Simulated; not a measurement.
# 2H-MoS2 on NbN(111): work function and capacitance, part 2 of 6

Wanted: Δφ, ε and EOT of 2H-MoS2 on NbN(111).

Plane-wave DFT, PBE-D3(BJ), built-in PAW.

So far, work function, upper face (eV): step 2 (the bare metal) 4.77.

## Step 3: Film on the metal, relaxed, 10 atoms, units 1

System of this step: 1 unit of 2H-MoS2 on NbN(111). The cell holds 10 atoms: 4 Nb, 3 N, 2 S and 1 Mo. Its edges and angles: a = 3.180 Å, b = 3.180 Å, c = 31.821 Å, α = 90.0°, β = 90.0°, γ = 120.0°. Regions: metal, 7 atoms (4 Nb and 3 N); film, 3 atoms (2 S and 1 Mo). Vacuum lies along c.

The structure is relaxed first, because levels and dipoles at a surface follow the positions of the outer atoms.

input.yaml reads:

```yaml
crystal:
  lattice:
    - [3.18, 0.0, 0.0]
    - [-1.59, 2.753960784, 0.0]
    - [0.0, 0.0, 31.8209530592]
  atoms:
    - { symbol: Nb, position: [0.66666667, 0.33333333, 0.2828325092] }
    - { symbol: "N", position: [0.0, 0.0, 0.3218966824] }
    - { symbol: Nb, position: [0.33333333, 0.66666667, 0.3609608555] }
    - { symbol: "N", position: [0.66666667, 0.33333333, 0.4000250287] }
    - { symbol: Nb, position: [0.0, 0.0, 0.4390892018] }
    - { symbol: "N", position: [0.33333333, 0.66666667, 0.478153375] }
    - { symbol: Nb, position: [0.66666667, 0.33333333, 0.5172175482] }
    - { symbol: S, position: [0.66666667, 0.33333333, 0.6146376347] }
    - { symbol: Mo, position: [0.33333334, 0.66666666, 0.6659025627] }
    - { symbol: S, position: [0.66666667, 0.33333333, 0.7171674908] }
kpoints:
  mp_grid: { grid: [12, 12, 1] }
hamiltonian:
  xc: pbe
  dispersion: d3bj
scf:
  occupations: { method: fermi_dirac, width: 0.1 }
  convergence: { dr2_threshold: 1.0e-09 }
efield:
  axis: 3
  dipole_correction: true
  ramp_position: 0.97
  ramp_width: 0.06
relax:
  f_tol: 0.005
  max_steps: 90
  constraints: [{ sites: [0, 1, 2] }]
output:
  write_potential: true
  write_density: true
  volumetric_format: npy
```

Run with:

```sh
> dft run input.yaml --threads 4 --pin off --max-ram 8192MiB --backend cpu --events-out ev --progress --plain --runs-dir out
```

Numbers of over 12 decimals in the logs are rounded to 6 here.

Log:

```text
[...]
Crystal: 10 atoms, lattice volume = 278.675 Å³
Basis set: ecut = 420 eV, 5495 PW (Γ), exchange–correlation on 48×48×432 points (8 copies of the dense FFT grid, shifted against one another)
Bands: 57, of which v1, the nominal top of the filled ones, is band 47 counted from 1 (46 counted from 0)
Symmetry: 6 space group operations
[...]
k-points: 19 of 144 (time reversal used)
[...]
SCF iter   1: F=—  HF=-26131.745218 eV  |F-HF|=—  |Δ(HF+E_count)|=         —  Δρ=1.03e-2  dr2=5.73e0  ethr=1.77e-3  p=-0.008 e·Å  D=-5.52e-3 V/Å  ΔV_dip=0.18 eV  dr2_dipole=5.54e-1  V_vac-E_F(+/−)=5.23/5.06 eV  ⟨swp⟩=7.7  Hψ=5415  notcnv=0
[...]
SCF iter  12: F=-26131.577050 eV  HF=-26131.577050 eV  |F-HF|=4.18e-10  |Δ(HF+E_count)|=   3.59e-9  Δρ=2.61e-7  dr2=4.73e-10  ethr=1.08e-12  p=0.001 e·Å  D=8.79e-4 V/Å  ΔV_dip=-0.03 eV  dr2_dipole=4.71e-11  V_vac-E_F(+/−)=4.76/4.79 eV  ⟨swp⟩=9.6  Hψ=7526  notcnv=0
SCF 1 converged in 12 iterations: F = -26131.577050 eV  dr2 = 4.73e-10
[...]
relax step   1: F+E_penalty+E_count = -26131.57704956 eV  Δ(F+E_penalty+E_count) = +0.000e0 eV  max|allowed force component| = 1.198e0 eV/Å  Δτ_max = 0.0000 Å  (12 SCF iters, accepted)
[...]
SCF iter  12: F=-26131.858836 eV  HF=-26131.858836 eV  |F-HF|=4.87e-10  |Δ(HF+E_count)|=   2.01e-9  Δρ=2.48e-7  dr2=7.99e-10  ethr=1.08e-12  p=0.004 e·Å  D=2.49e-3 V/Å  ΔV_dip=-0.08 eV  dr2_dipole=2.67e-11  V_vac-E_F(+/−)=4.71/4.79 eV  ⟨swp⟩=9.2  Hψ=7037  notcnv=0
SCF 2 converged in 12 iterations: F = -26131.858836 eV  dr2 = 7.99e-10
relax step   2: F+E_penalty+E_count = -26131.85883633 eV  Δ(F+E_penalty+E_count) = -2.818e-1 eV  max|allowed force component| = 6.629e-1 eV/Å  Δτ_max = 0.1941 Å  (12 SCF iters, accepted)
[...]
SCF iter  11: F=-26132.116370 eV  HF=-26132.116370 eV  |F-HF|=1.30e-9  |Δ(HF+E_count)|=   4.93e-9  Δρ=3.14e-7  dr2=6.54e-10  ethr=1.08e-12  p=0.002 e·Å  D=1.41e-3 V/Å  ΔV_dip=-0.04 eV  dr2_dipole=3.68e-13  V_vac-E_F(+/−)=4.75/4.79 eV  ⟨swp⟩=9.6  Hψ=7432  notcnv=0
SCF 3 converged in 11 iterations: F = -26132.116370 eV  dr2 = 6.54e-10
relax step   3: F+E_penalty+E_count = -26132.11637007 eV  Δ(F+E_penalty+E_count) = -2.575e-1 eV  max|allowed force component| = 4.804e-1 eV/Å  Δτ_max = 0.1946 Å  (11 SCF iters, accepted)
[...]
relax step   4: F+E_penalty+E_count = -26132.27807917 eV  Δ(F+E_penalty+E_count) = -1.617e-1 eV  max|allowed force component| = 5.290e-1 eV/Å  Δτ_max = 0.1987 Å  (11 SCF iters, accepted)
[...]
relax step   5: F+E_penalty+E_count = -26132.36914292 eV  Δ(F+E_penalty+E_count) = -9.106e-2 eV  max|allowed force component| = 2.374e-1 eV/Å  Δτ_max = 0.2000 Å  (12 SCF iters, accepted)
[...]
relax step   6: F+E_penalty+E_count = -26132.38154649 eV  Δ(F+E_penalty+E_count) = -1.240e-2 eV  max|allowed force component| = 6.115e-2 eV/Å  Δτ_max = 0.0908 Å  (11 SCF iters, accepted)
[...]
relax step   7: F+E_penalty+E_count = -26132.38174910 eV  Δ(F+E_penalty+E_count) = -2.026e-4 eV  max|allowed force component| = 1.945e-2 eV/Å  Δτ_max = 0.0065 Å  (8 SCF iters, accepted)
SCF iter   1: F=—  HF=-26132.381771 eV  |F-HF|=—  |Δ(HF+E_count)|=         —  Δρ=2.01e-4  dr2=8.16e-4  ethr=1.13e-5  p=0.003 e·Å  D=1.68e-3 V/Å  ΔV_dip=-0.05 eV  dr2_dipole=1.74e-4  V_vac-E_F(+/−)=4.74/4.79 eV  ⟨swp⟩=1.4  Hψ=1433  notcnv=0
[...]
SCF iter   7: F=-26132.381792 eV  HF=-26132.381791 eV  |F-HF|=4.18e-9  |Δ(HF+E_count)|=   2.08e-8  Δρ=4.51e-7  dr2=9.14e-10  ethr=1.08e-12  p=0.003 e·Å  D=1.65e-3 V/Å  ΔV_dip=-0.05 eV  dr2_dipole=3.51e-11  V_vac-E_F(+/−)=4.74/4.79 eV  ⟨swp⟩=8.3  Hψ=8360  notcnv=0
SCF 8 converged in 7 iterations: F = -26132.381792 eV  dr2 = 9.14e-10
relax step   8: F+E_penalty+E_count = -26132.38179150 eV  Δ(F+E_penalty+E_count) = -4.240e-5 eV  max|allowed force component| = 4.191e-3 eV/Å  Δτ_max = 0.0029 Å  (7 SCF iters, accepted)
NSCF: frozen V_eff on 19 k-points
[...]
SCF converged after 7 iterations
Free energy (F): -26132.381792 eV
[...]
Internal energy: -26132.178192 eV  (E = F + TS)
E sigma→0 (E₀):  -26132.279992 eV
Entropy (-TS):   -0.203599 eV (-20.360 meV/atom)
Fermi energy:    5.740500 eV
Dipole field:    D = 0.001647 V/Å  (p = 0.002536 e·Å, saw-weighted, corrected)
Work function:   Φ+ = 4.7383 eV   Φ− = 4.7907 eV
[...]
--- Forces (eV/Å), atoms counted from 1 ---
  atom   1  Nb    -0.00000000     0.00000000     1.85709277
  atom   2  N      0.00000000    -0.00000000    -0.91698898
  atom   3  Nb     0.00000000    -0.00000000    -0.94000357
  atom   4  N      0.00000000     0.00000000    -0.00092203
  atom   5  Nb    -0.00000000     0.00000000     0.00076971
  atom   6  N     -0.00000000     0.00000000     0.00353891
  atom   7  Nb     0.00000000    -0.00000000    -0.00036803
  atom   8  S     -0.00000000     0.00000000    -0.00419083
  atom   9  Mo    -0.00000000     0.00000000     0.00083544
  atom  10  S      0.00000000     0.00000000     0.00021605
  max |Σ_I F_I| component: 2.06e-5 eV/Å
--- Band table (eV; the first three rows and the last of 19) ---
  k-point 0: bands = [... 43 lower, 4.2086, 4.9112, 4.9112, 4.9193, 5.1871, 5.8835, 5.8835, 6.0758, ... 6 higher]
  k-point 1: bands = [... 43 lower, 4.2293, 4.6180, 4.8931, 5.0058, 5.2853, 5.8643, 5.9710, 6.0921, ... 6 higher]
  k-point 2: bands = [... 43 lower, 4.4603, 4.5079, 4.6874, 5.3121, 5.4789, 5.8527, 6.1128, 6.3328, ... 6 higher]
  k-point 18: bands = [... 43 lower, 4.6904, 4.8096, 4.9620, 5.9590, 6.0557, 6.1605, 6.2305, 6.7846, ... 6 higher]
--- Relaxed structure (8 steps of the walk, 8 accepted, 0 SCFs on fresh bases) ---
  F+E_penalty+E_count = -26132.38179150 eV   max|allowed force component| = 4.191e-3 eV/Å
  atoms:
    - { symbol: Nb, position: [0.666667, 0.333333, 0.282833] }
[...]
- { symbol: Nb, position: [0.333333, 0.666667, 0.3609608555] }
    - { symbol: N, position: [0.666667, 0.333333, 0.400891] }
    - { symbol: Nb, position: [-1.978735116287947e-17, 5.551115143805312e-17, 0.441822] }
    - { symbol: N, position: [0.333333, 0.666667, 0.480219] }
    - { symbol: Nb, position: [0.666667, 0.333333, 0.513461] }
    - { symbol: S, position: [0.666667, 0.333333, 0.591312] }
    - { symbol: Mo, position: [0.333333, 0.666667, 0.641435] }
    - { symbol: S, position: [0.666667, 0.333333, 0.690163] }
```

The job ended after 47 s (4 threads of Intel Xeon 6975P-C (Granite Rapids), shared host; peak memory 0.83 GiB).

Step by step:

| step | energy less that of the first step (eV) | largest force component (eV/Å) |
| --- | --- | --- |
| 1 | 0.0000 | 1.1983 |
| 2 | -0.2818 | 0.6629 |
| 3 | -0.5393 | 0.4804 |
| 4 | -0.7010 | 0.5290 |
| 5 | -0.7921 | 0.2374 |
| 6 | -0.8045 | 0.0612 |
| 7 | -0.8047 | 0.0195 |
| 8 | -0.8047 | 0.0042 |

Forces are held to the 6 operations that the run works with; a distortion that breaks them can't arise in this run.

The atoms that moved most (Å):

| atom | dx | dy | dz | length |
| --- | --- | --- | --- | --- |
| S10 | 0.000 | 0.000 | -0.859 | 0.859 |
| Mo9 | 0.000 | 0.000 | -0.779 | 0.779 |
| S8 | 0.000 | 0.000 | -0.742 | 0.742 |
| Nb7 | 0.000 | 0.000 | -0.120 | 0.120 |
| Nb5 | 0.000 | 0.000 | 0.087 | 0.087 |
| N6 | 0.000 | 0.000 | 0.066 | 0.066 |
| N4 | 0.000 | 0.000 | 0.028 | 0.028 |

Numbers from this step:

| Item | Value |
| --- | --- |
| energy at zero smearing | -26132.2800 eV |
| work function, upper face | 4.738 eV |
| work function, lower face | 4.791 eV |
| dipole along the normal | 0.002536 e·Å |
| step between the vacuum levels | -0.05239 eV |

Running mean over 2.486 and then 6.263 Å of the planar mean; the ramp of the sawtooth is left out. Electron's electrostatic potential energy less the Fermi level against z:

| z (Å) | electron's electrostatic potential energy less the Fermi level (eV) |
| --- | --- |
| 3.5 | 4.73 |
| 4.0 | 4.62 |
| 4.5 | 4.28 |
| 5.0 | 3.59 |
| 5.5 | 2.58 |
| 6.0 | 1.36 |
| 6.5 | -0.00609 |
| 7.0 | -1.44 |
| 7.5 | -2.88 |
| 8.0 | -4.35 |
| 8.5 | -5.81 |
| 9.0 | -7.26 |
| 9.5 | -8.67 |
| 10.0 | -10.0 |
| 10.5 | -11.3 |
| 11.0 | -12.2 |
| 11.5 | -12.9 |
| 12.0 | -13.4 |
| 12.5 | -13.6 |
| 13.0 | -13.7 |
| 13.5 | -13.6 |
| 14.0 | -13.3 |
| 14.5 | -12.8 |
| 15.0 | -12.1 |
| 15.5 | -11.4 |
| 16.0 | -10.9 |
| 16.5 | -10.7 |
| 17.0 | -10.6 |
| 17.5 | -10.5 |
| 18.0 | -10.3 |
| 18.5 | -9.98 |
| 19.0 | -9.37 |
| 19.5 | -8.61 |
| 20.0 | -7.83 |
| 20.5 | -7.01 |
| 21.0 | -6.20 |
| 21.5 | -5.45 |
| 22.0 | -4.64 |
| 22.5 | -3.57 |
| 23.0 | -2.25 |
| 23.5 | -0.902 |
| 24.0 | 0.448 |
| 24.5 | 1.78 |
| 25.0 | 2.88 |
| 25.5 | 3.66 |
| 26.0 | 4.21 |
| 26.5 | 4.56 |
| 27.0 | 4.70 |
| 27.5 | 4.73 |
| 28.0 | 4.74 |
| 28.5 | 4.74 |

The relaxation took 8 steps and lowered the energy by 0.80 eV; the largest force on the free atoms ends at 0.0042 eV/Å.

The work function is now 4.74 eV, -0.03 eV from the bare metal.

## Step 4: Atoms held, 10 atoms, units 1, field 0.1 V/Å

A sawtooth potential applies the field, turning back in the middle of the vacuum. With the dipole correction the typed value is the field outside the slab. The induced dipole is small, so the SCF threshold is tight.

input.yaml reads:

```yaml
crystal:
  lattice:
    - [3.18, 0.0, 0.0]
    - [-1.59, 2.753960784, 0.0]
    - [0.0, 0.0, 31.8209530592]
  atoms:
    - { symbol: Nb, position: [0.6666666667, 0.3333333333, 0.2828325092] }
    - { symbol: "N", position: [0.0, 0.0, 0.3218966824] }
    - { symbol: Nb, position: [0.3333333333, 0.6666666667, 0.3609608555] }
    - { symbol: "N", position: [0.6666666667, 0.3333333333, 0.4008906368] }
    - { symbol: Nb, position: [0.0, 0.0, 0.4418216941] }
    - { symbol: "N", position: [0.3333333333, 0.6666666667, 0.4802188139] }
    - { symbol: Nb, position: [0.6666666667, 0.3333333333, 0.5134614524] }
    - { symbol: S, position: [0.6666666667, 0.3333333333, 0.5913122399] }
    - { symbol: Mo, position: [0.3333333333, 0.6666666667, 0.64143485] }
    - { symbol: S, position: [0.6666666667, 0.3333333333, 0.6901633789] }
kpoints:
  mp_grid: { grid: [12, 12, 1] }
hamiltonian:
  xc: pbe
  dispersion: d3bj
scf:
  occupations: { method: fermi_dirac, width: 0.1 }
  convergence: { dr2_threshold: 1.0e-10 }
efield:
  axis: 3
  dipole_correction: true
  ramp_position: 0.97
  ramp_width: 0.06
  amplitude: 0.1
output:
  write_potential: true
  write_density: true
  volumetric_format: npy
```

Log:

```text
[...]
Crystal: 10 atoms, lattice volume = 278.675 Å³
Basis set: ecut = 420 eV, 5495 PW (Γ)
Bands: 57, of which v1, the nominal top of the filled ones, is band 47 counted from 1 (46 counted from 0)
Symmetry: 6 space group operations
[...]
k-points: 19 of 144 (time reversal used)
[...]
SCF iter   1: F=—  HF=-26144.884672 eV  |F-HF|=—  |Δ(HF+E_count)|=         —  Δρ=1.12e-1  dr2=6.66e1  ethr=3.10e-3  p=0.076 e·Å  D=4.96e-2 V/Å  ΔV_dip=-1.58 eV  dr2_dipole=2.31e0  V_vac-E_F(+/−)=6.33/4.99 eV  ⟨swp⟩=8.7  Hψ=5471  notcnv=0
[...]
SCF iter  17: F=-26132.385942 eV  HF=-26132.385942 eV  |F-HF|=7.28e-12  |Δ(HF+E_count)|=  1.60e-10  Δρ=4.44e-8  dr2=2.12e-11  ethr=1.00e-12  p=0.080 e·Å  D=5.20e-2 V/Å  ΔV_dip=-1.65 eV  dr2_dipole=2.72e-13  V_vac-E_F(+/−)=5.47/4.20 eV  ⟨swp⟩=6.8  Hψ=2888  notcnv=0
SCF 1 converged in 17 iterations: F = -26132.385942 eV  dr2 = 2.12e-11
[...]
SCF converged after 17 iterations
Free energy (F): -26132.385942 eV
[...]
Internal energy: -26132.182710 eV  (E = F + TS)
E sigma→0 (E₀):  -26132.284326 eV
Entropy (-TS):   -0.203232 eV (-20.323 meV/atom)
Fermi energy:    5.688118 eV
Dipole field:    D = 0.051961 V/Å  (p = 0.080023 e·Å, saw-weighted, corrected)
Work function:   not extracted (applied field tilts the vacuum); planar V_es + V_field profile in the machine report
[...]
--- Band table (eV; the first three rows and the last of 19) ---
  k-point 0: bands = [... 43 lower, 4.1704, 4.8520, 4.8593, 4.8593, 5.1353, 5.8315, 5.8315, 6.0231, ... 6 higher]
  k-point 1: bands = [... 43 lower, 4.1881, 4.5659, 4.8333, 4.9539, 5.2283, 5.8123, 5.9192, 6.0396, ... 6 higher]
  k-point 2: bands = [... 43 lower, 4.4058, 4.4557, 4.6357, 5.2603, 5.4183, 5.8024, 6.0614, 6.2802, ... 6 higher]
  k-point 18: bands = [... 43 lower, 4.6388, 4.7578, 4.9099, 5.9082, 6.0047, 6.1086, 6.1840, 6.7354, ... 6 higher]
```

Wall time 12 s (4 threads); peak memory 0.85 GiB.

Numbers from this step:

- energy at zero smearing: -26132.2843 eV
- dipole along the normal: 0.08002 e·Å

The dipole is 0.0800 e·Å.

## Step 5: Single point, 10 atoms, units 1, field -0.1 V/Å

input.yaml, as its differences from that of step 4:

```diff
@@ -29,3 +29,3 @@
   ramp_width: 0.06
-  amplitude: 0.1
+  amplitude: -0.1
 output:
```

Log:

```text
[...]
Crystal: 10 atoms, lattice volume = 278.675 Å³
Basis set: ecut = 420 eV, 5495 PW (Γ)
Bands: 57, of which v1, the nominal top of the filled ones, is band 47 counted from 1 (46 counted from 0)
Symmetry: 6 space group operations
[...]
k-points: 19 of 144 (time reversal used)
[...]
SCF iter   1: F=—  HF=-26144.905782 eV  |F-HF|=—  |Δ(HF+E_count)|=         —  Δρ=1.12e-1  dr2=6.77e1  ethr=3.10e-3  p=-0.077 e·Å  D=-4.97e-2 V/Å  ΔV_dip=1.58 eV  dr2_dipole=2.44e0  V_vac-E_F(+/−)=4.92/6.19 eV  ⟨swp⟩=8.6  Hψ=5456  notcnv=0
[...]
SCF iter  17: F=-26132.385430 eV  HF=-26132.385430 eV  |F-HF|=7.64e-11  |Δ(HF+E_count)|=  1.20e-10  Δρ=3.78e-8  dr2=2.62e-11  ethr=1.00e-12  p=-0.075 e·Å  D=-4.86e-2 V/Å  ΔV_dip=1.55 eV  dr2_dipole=5.32e-12  V_vac-E_F(+/−)=4.03/5.33 eV  ⟨swp⟩=6.9  Hψ=3034  notcnv=0
SCF 1 converged in 17 iterations: F = -26132.385430 eV  dr2 = 2.62e-11
[...]
SCF converged after 17 iterations
Free energy (F): -26132.385430 eV
[...]
Internal energy: -26132.181460 eV  (E = F + TS)
E sigma→0 (E₀):  -26132.283445 eV
Entropy (-TS):   -0.203970 eV (-20.397 meV/atom)
Fermi energy:    5.792042 eV
Dipole field:    D = -0.048611 V/Å  (p = -0.074863 e·Å, saw-weighted, corrected)
Work function:   not extracted (applied field tilts the vacuum); planar V_es + V_field profile in the machine report
[...]
--- Band table (eV; the first three rows and the last of 19) ---
  k-point 0: bands = [... 43 lower, 4.2476, 4.9622, 4.9622, 4.9858, 5.2380, 5.9345, 5.9345, 6.1277, ... 6 higher]
  k-point 1: bands = [... 43 lower, 4.2722, 4.6692, 4.9518, 5.0568, 5.3416, 5.9155, 6.0219, 6.1438, ... 6 higher]
  k-point 2: bands = [... 43 lower, 4.5140, 4.5593, 4.7382, 5.3631, 5.5386, 5.9023, 6.1634, 6.3846, ... 6 higher]
  k-point 18: bands = [... 43 lower, 4.7412, 4.8606, 5.0132, 6.0090, 6.1057, 6.2114, 6.2764, 6.8329, ... 6 higher]
```

It took 12 s on 4 threads; peak memory 0.85 GiB.

Numbers from this step:

| Quantity | Value |
| --- | --- |
| energy at zero smearing | -26132.2834 eV |
| dipole along the normal | -0.07486 e·Å |

The dipole is -0.0749 e·Å.

## Step 6: Response with the atoms held, 10 atoms, units 1

This step: plane-wave DFT, PBE-D3(BJ), built-in PAW; a film on a metal in a field, atoms held.

The two fields give this film's response with the atoms held: the electronic part.

Numbers from this step:

| Property | Result |
| --- | --- |
| equivalent conductor thickness p/(ε₀AE) | 16.00 Å |
| distance between the outer atoms | 12.96 Å |
| vacuum-equivalent thickness | -0.9378 Å |
| film thickness | 5.623 Å |

Local field over the applied field, running mean. From the potentials at -0.1 and 0.1 V/Å; running mean over 2.486 and then 6.263 Å. Table of local field over applied field by z:

z (Å), local field over applied field and a bar from the least value:
```
        5      0.773 #########################
        6      0.645 #####################
        7      0.484 ################
        8      0.327 ###########
        9      0.177 ######
       10      0.061 ##
       11      0.005 
       12     -0.003 
       13      0.000 
       14      0.000 
       15      0.003 
       16      0.007 
       17      0.011 
       18      0.016 #
       19      0.034 #
       20      0.094 ###
       21      0.206 #######
       22      0.352 ############
       23      0.506 #################
       24      0.662 ######################
       25      0.809 ##########################
       26      0.917 ##############################
```

The induced electron density oscillates, so the rows of the table below give means over windows of 1 Å about each position, cut where the curve ends. Its maxima inside the range that stand out by 2 % of the span (Å: e/Å³ per V/Å): 7.5: 0.00386, 9.0: -1.5e-4, 10.3: 2.5e-4, 11.5: 1.1e-4, 16.5: 1.9e-4, 19.0: 2.7e-4, 19.9: 2.3e-4, 20.9: 6.0e-4, 22.1: -8.4e-4. Its minima: 8.5: -0.00160, 9.3: -5.4e-4, 11.0: -8.1e-5, 14.0: -7.5e-5, 17.4: -2.7e-4, 19.6: -4.9e-5, 20.3: -8.6e-4, 21.8: -0.00105, 23.0: -0.00362.

Electrons, planar mean, per unit field. Table of induced electron density by z; means over each step:

| z (Å) | induced electron density (e/Å³ per V/Å) |
| --- | --- |
| 5 | 1.9e-4 |
| 6 | 9.4e-4 |
| 7 | 0.00297 |
| 8 | 0.00197 |
| 9 | -6.6e-4 |
| 10 | 1.0e-4 |
| 11 | 5.3e-6 |
| 12 | 3.9e-6 |
| 13 | -2.3e-5 |
| 14 | 1.7e-7 |
| 15 | -1.5e-5 |
| 16 | 1.9e-5 |
| 17 | -6.5e-5 |
| 18 | -1.5e-4 |
| 19 | 1.4e-4 |
| 20 | -1.9e-4 |
| 21 | 1.3e-4 |
| 22 | -0.00109 |
| 23 | -0.00307 |
| 24 | -0.00107 |
| 25 | -1.5e-4 |
| 26 | -1.7e-5 |

By hand: between -0.1 and 0.1 V/Å the dipole changes by 0.1549 e·Å, a slope of 0.7744 e·Å²/V. A perfect conductor of thickness t has p = ε₀AEt, so t = 180.95 × 0.7744 / 8.758 = 16.00 Å (e/ε₀ = 180.95 V·Å, A in Å²).

From the metal's top layer to the film's top atom it is 5.6 Å, gap included. Seen from far outside, the potential is that of a bare conductor whose surface lies 0.94 Å over the top atom: the vacuum-equivalent thickness, -0.94 Å.

[end of part 2 of 6]

[Logs are printed without paths, hosts, clocks, repeated set-up lines and the standing remarks that a program may print on its own settings, such as how far it seeks lower states.]

[Hosts, paths, dates, database ids (printed as entryN), source tags and the programs' standing remarks are cut or masked in the printed files.]

[Maps of the electrostatic potential energy from the program leave out the sawtooth potential of an applied field or a dipole correction, so their vacuum need not be flat; planar profiles and work functions include it.]
